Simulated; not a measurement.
# One crystal, many levels of theory: MoSSe/MoSSe (bilayer of trigonal-prismatic sheets)

What gap does each level of theory give for MoSSe/MoSSe (bilayer of trigonal-prismatic sheets), and in what time?

Main program and level: unnamed code; density functionals, hybrids and G0W0, plane waves, PAW.

This is a report of a sequence of runs, with most program output left out.

## (1) Starting point

The cell holds 6 atoms: 2 Mo, 2 S and 2 Se. Its edges and angles: a = 3.217 Å, b = 3.217 Å, c = 42.000 Å, α = 90.0°, β = 90.0°, γ = 120.0°. Regions: layer 1 (MoSSe), 3 atoms (1 Mo, 1 S and 1 Se); layer 2 (MoSSe), 3 atoms (1 Mo, 1 S and 1 Se). Vacuum lies along c.

Coordinates:

```cif
data_structure
_symmetry_space_group_name_H-M 'P 1'
_symmetry_Int_Tables_number 1
_cell_length_a 3.2168
_cell_length_b 3.2168
_cell_length_c 42.0000
_cell_angle_alpha 90.000
_cell_angle_beta 90.000
_cell_angle_gamma 120.000
_cell_volume 376.38
loop_
_atom_site_label
_atom_site_type_symbol
_atom_site_fract_x
_atom_site_fract_y
_atom_site_fract_z
_atom_site_occupancy
Mo1 Mo 0.33333 0.66667 0.42896 1
S2 S 0.66667 0.33333 0.46539 1
Se3 Se 0.66667 0.33333 0.38827 1
Mo4 Mo 0.66667 0.33333 0.57523 1
S5 S 0.00000 0.00000 0.61173 1
Se6 Se 0.00000 0.00000 0.53459 1
```

The structure was relaxed with PBE-D3(BJ). The runs that relaxed it are not among those shown. The Coulomb interaction is cut off across the vacuum.

The logs state that the PAW files were generated under PBE.

## (2) PBE on the 9×9×1 mesh

Levels along a band path and on the mesh show where this functional puts the band edges.

This step: DFT, PBE, plane waves, PAW; PAW set soft_1.

The input, input.yaml:

```yaml
crystal:
  lattice:
    - [3.2167932101, 0.0, 0.0]
    - [-1.6083966051, 2.7858246387, 0.0]
    - [0.0, 0.0, 42.0]
  atoms:
    - { symbol: Mo, position: [0.3333333333, 0.6666666667, 0.4289612056] }
    - { symbol: S, position: [0.6666666667, 0.3333333333, 0.4653944444] }
    - { symbol: Se, position: [0.6666666667, 0.3333333333, 0.3882719404] }
    - { symbol: Mo, position: [0.6666666667, 0.3333333333, 0.5752284647] }
    - { symbol: S, position: [0.0, 0.0, 0.6117280596] }
    - { symbol: Se, position: [0.0, 0.0, 0.5345905573] }
  periodic: [true, true, false]
kpoints:
  mp_grid: { grid: [9, 9, 1] }
  band_path:
    path:
      - [0, 0, 0]
      - [0.5, 0, 0]
      - [0.3333333333333, 0.3333333333333, 0]
      - [0, 0, 0]
    npoints: 10
hamiltonian:
  xc: pbe
  pseudopotentials: { kind: paw, paw: { folder: soft_1 } }
scf:
  occupations: { method: fermi_dirac, width: 0.02 }
  n_extra_bands: 6
output:
  eigenvalues: true
  write_density: true
  write_potential: true
  elf: true
  volumetric_format: npy
```

Run with:

```sh
$ dft run input.yaml --threads 4 --pin off --max-ram 17510MiB --backend cpu --events-out ev --progress --plain --runs-dir out
```

Elapsed: 15 s, on 4 threads of Intel Xeon Platinum 8375C at 2.90GHz (Ice Lake), shared host; peak memory 0.88 GiB; 53 s of CPU time.

This step gave:

| Property | Result |
| --- | --- |
| filled bands | 36 |
| gap | 0.8664 eV |
| valence top at | Γ |
| conduction bottom at | K |
| least direct gap | 1.117 eV |
| cell height | 42 Å |
| thickness between outer atoms | 9.385 Å |
| ionisation potential (top face) | 5.757 eV |
| electron affinity (top face) | 4.891 eV |

Over mesh and path the gap is 0.866 eV, from k = Γ to k = (0.333, 0.333, 0.000). The least direct gap found is 1.117 eV, at k = (0.333, 0.333, 0.000). The program's warnings for this run: xc potential rough in thin density.

## (3) PBE+SOC on the 9×9×1 mesh

This run has two-component orbitals with spin-orbit coupling.

This step: DFT, PBE with spin-orbit coupling, plane waves, PAW; PAW set soft_1.

Edit input.yaml of step 2 so:

```diff
@@ -16,19 +16,14 @@
   band_path:
-    path:
-      - [0, 0, 0]
-      - [0.5, 0, 0]
-      - [0.3333333333333, 0.3333333333333, 0]
-      - [0, 0, 0]
-    npoints: 10
+    path: [[0.0, 0.0, 0.0], [0.5, 0.0, 0.0], [0.3333333333, 0.3333333333, 0.0]]
+    npoints: 1
 hamiltonian:
   xc: pbe
-  pseudopotentials: { kind: paw, paw: { folder: soft_1 } }
+  pseudopotentials: { kind: paw_fr, paw: { folder: soft_1 } }
 scf:
   occupations: { method: fermi_dirac, width: 0.02 }
-  n_extra_bands: 6
+  n_extra_bands: 12
+magnetization:
+  noncollinear: true
+  spin_orbit: true
 output:
   eigenvalues: true
-  write_density: true
-  write_potential: true
-  elf: true
-  volumetric_format: npy
```

Run time: 78 s. Hardware: 4 threads; peak memory 2.6 GiB.

This step gave:

```yaml
gap: 0.8500 eV
valence_top_at: Γ
conduction_bottom_at: K
least_direct_gap: 1.022 eV
cell_height: 42 Å
thickness_between_outer_atoms: 9.385 Å
ionisation_potential_top_face: 5.750 eV
electron_affinity_top_face: 4.900 eV
```

Over mesh and listed points the gap is 0.850 eV, from k = Γ to k = (0.333, 0.333, 0.000). The least direct gap found is 1.022 eV, at k = (0.333, 0.333, 0.000). PBE+SOC against PBE: 0.850 − 0.866 = −0.016 eV, with the same mesh, set of files (read in its fully relativistic form for the spin-orbit run) and cutoff, and both edges at the same k points. The spin-orbit run sees mesh and listed points alone, so its gap is an upper bound: the coupling can move an edge off these points, the more so as this crystal has no centre of inversion, and the change over the zone, its sign included where it is small, is not known.

## (4) HSE06 on the 6×6×1 mesh

HSE06 mixes in a quarter of exact exchange at short range.

This step: DFT, HSE06, plane waves, PAW; PAW set soft_1.

Edit input.yaml of step 3 so:

```diff
@@ -14,3 +14,3 @@
 kpoints:
-  mp_grid: { grid: [9, 9, 1] }
+  mp_grid: { grid: [6, 6, 1] }
   band_path:
@@ -19,11 +19,12 @@
 hamiltonian:
-  xc: pbe
-  pseudopotentials: { kind: paw_fr, paw: { folder: soft_1 } }
+  xc: hse06
+  pseudopotentials: { kind: paw, paw: { folder: soft_1 } }
 scf:
-  occupations: { method: fermi_dirac, width: 0.02 }
-  n_extra_bands: 12
-magnetization:
-  noncollinear: true
-  spin_orbit: true
+  occupations: { method: fixed }
+  n_extra_bands: 6
 output:
   eigenvalues: true
+  write_density: true
+  write_potential: true
+  elf: true
+  volumetric_format: npy
```

Wall time 2.7 min (4 threads); peak memory 5.9 GiB; 9.5 min of CPU time.

Numbers from this step:

- gap: 1.300 eV
- valence top at: Γ
- conduction bottom at: K
- least direct gap: 1.517 eV
- ionisation potential (top face): 6.223 eV
- electron affinity (top face): 4.924 eV
- exact-exchange fraction: 0.25

Over mesh and listed points the gap is 1.300 eV, from k = Γ to k = (0.333, 0.333, 0.000). The least direct gap found is 1.517 eV, at k = (0.333, 0.333, 0.000). HSE06 against PBE: 1.300 − 0.866 = +0.434 eV. The runs also differ in mesh (9×9×1 and 6×6×1), so how much of this comes from the functional alone is not known. The program's warnings for this run: metallic iterate; xc potential rough in thin density.

## (5) G0W0@PBE, 6×6×1 mesh, 555 empty bands, screening to 75 eV, PAW set soft_1 files

G0W0 replaces the xc potential by a self-energy built once from the orbitals of the start. Levels are corrected in the window of bands that the input names, at points of the mesh.

This step: G0W0 on PBE, plane waves, PAW; PAW set soft_1.

Edit input.yaml of step 4 so:

```diff
@@ -15,7 +15,4 @@
   mp_grid: { grid: [6, 6, 1] }
-  band_path:
-    path: [[0.0, 0.0, 0.0], [0.5, 0.0, 0.0], [0.3333333333, 0.3333333333, 0.0]]
-    npoints: 1
 hamiltonian:
-  xc: hse06
+  xc: pbe
   pseudopotentials: { kind: paw, paw: { folder: soft_1 } }
@@ -23,8 +20,8 @@
   occupations: { method: fixed }
-  n_extra_bands: 6
-output:
-  eigenvalues: true
-  write_density: true
-  write_potential: true
-  elf: true
-  volumetric_format: npy
+  convergence: { dr2_threshold: 1.0e-10 }
+gw:
+  n_empty_bands: 555
+  ecut_chi: 75.0
+  qp_bands: [v2, c2]
+  qp_kpoints: band_edges
+  screening: { model: contour_deformation }
```

Run time: 7.8 min. Hardware: 4 threads; peak memory 6.9 GiB; 28 min of CPU time.

Numbers from this step:

```
bands summed                                    : 591
plane waves in the screening matrix             : 539
G0W0 gap over the corrected points              : 1.363 eV
k of the valence top                            : 0, 0, 0
k of the conduction bottom                      : 0.1667, 0.1667, 0
starting gap on the mesh                        : 0.8669 eV
Z at the valence top                            : 0.7269
Z at the conduction bottom                      : 0.7323
least direct G0W0 gap over the corrected points : 1.680 eV
```

Over all 7 irreducible mesh points the G0W0 gap is 1.363 eV, from k = Γ to k = (0.167, 0.167, 0.000). The PBE gap of this run on the mesh is 0.867 eV. Other states bound it: the two that bound the G0W0 gap lie 0.902 eV apart in PBE, so state for state the correction is 1.363 − 0.902 = +0.461 eV, while gap against gap it is 1.363 − 0.867 = +0.496 eV. The program's warnings for this run: metallic iterate.

## (6) The ladder

Each gap is the least one over the points named; times are wall times on shared hosts, not benchmarks. A G0W0 time includes the run's own self-consistent start. Runs with listed points see these and the mesh alone, so an edge that moves elsewhere is missed. Rows marked * are further runs, not shown as steps, whose inputs differ from the G0W0 step on the same start in the columns given; solver thresholds can differ too.

| level | mesh | files, cutoff | bands summed, screening | points | gap (eV) | valence top | conduction bottom | least direct gap (eV) | time |
| --- | --- | --- | --- | --- | --- | --- | --- | --- | --- |
| PBE | 9×9×1 | soft_1 PAW, 420 eV | - | mesh and path | 0.866 | Γ | (0.333, 0.333, 0.000) | 1.117 | 15 s |
| PBE+SOC | 9×9×1 | soft_1 PAW, 420 eV | - | mesh and listed points | 0.850 | Γ | (0.333, 0.333, 0.000) | 1.022 | 78 s |
| HSE06 | 6×6×1 | soft_1 PAW, 420 eV | - | mesh and listed points | 1.300 | Γ | (0.333, 0.333, 0.000) | 1.517 | 2.7 min |
| G0W0@PBE* | 6×6×1 | soft_1 PAW, 420 eV | 260, 41 eV | all 7 irreducible mesh points | 1.312 | Γ | (0.167, 0.167, 0.000) | 1.701 | 2.6 min |
| G0W0@PBE | 6×6×1 | soft_1 PAW, 420 eV | 591, 75 eV | all 7 irreducible mesh points | 1.363 | Γ | (0.167, 0.167, 0.000) | 1.680 | 7.8 min |

## (7) Summary of results

| Property | Result |
| --- | --- |
| PBE, over mesh and path | 0.866 eV |
| PBE+SOC, over mesh and listed points | 0.850 eV |
| HSE06, over mesh and listed points | 1.300 eV |
| G0W0@PBE (591 bands, 6×6×1), over all 7 irreducible mesh points | 1.363 eV |
| known limits | finite bands, screening cutoff and k mesh; no spin-orbit coupling in G0W0 |

**Reading.** The rows run from 0.850 eV (PBE+SOC) to 1.363 eV (G0W0@PBE (591 bands, 6×6×1)). They differ in mesh, bands and screening cutoff of G0W0 and the points over which the gap was sought as well as in level, so only pairs that share these are like for like. PBE+SOC against PBE: 0.850 − 0.866 = −0.016 eV, with the same mesh, set of files (read in its fully relativistic form for the spin-orbit run) and cutoff, and both edges at the same k points. The spin-orbit run sees mesh and listed points alone, so its gap is an upper bound: the coupling can move an edge off these points, the more so as this crystal has no centre of inversion, and the change over the zone, its sign included where it is small, is not known. G0W0@PBE (591 bands, 6×6×1) moves the gap of its own start on the mesh by 1.363 − 0.867 = +0.496 eV, with other states at the edges (they lie 0.902 eV apart at the start). Both edges that PBE shows over mesh and path lie at k points where levels were corrected. G0W0 has the conduction bottom at another k point than that. Levels at other points were not corrected, so a lower G0W0 gap elsewhere in the zone is not ruled out. What spin-orbit coupling does to the G0W0 levels was not computed, so no sum with the G0W0 gap is formed. For G0W0@PBE: from 260 bands and 41 eV to 591 bands and 75 eV the gap moves by 1.363 − 1.312 = +0.051 eV; bands and screening cutoff rise together, so their parts are not told apart. Two runs can't test a law of convergence, so the limit is not known. For G0W0@PBE (591 bands, 6×6×1): the program's warnings for this run: metallic iterate. For the further run with 260 bands on the 6×6×1 mesh, the program warns: metallic iterate. The G0W0 runs are scalar-relativistic. No pair of G0W0 runs that differ in the mesh alone is shown (6×6×1 is a supercell whose nearest images lie 19 Å apart), so the error from the mesh is not known here. G0W0 is shown with one set of atomic data (soft_1 PAW), so the error from the files is not known here.

[Paths, hosts, dates, memory and timing lines, banners, echoed tables and standing remarks are left out of the program output.]

[Logs are printed without paths, hosts, clocks, repeated set-up lines and the standing remarks that a program may print on its own settings, such as how far it seeks lower states.]

[Runs of the session that timed out or met a known fault of the program may be left out.]

[Cells called generated may have been cut or substituted from an entry of the Crystallography Open Database or the Materials Project.]

[Hosts, paths, dates, database ids (printed as entryN), source tags and the programs' standing remarks are cut or masked in the printed files.]
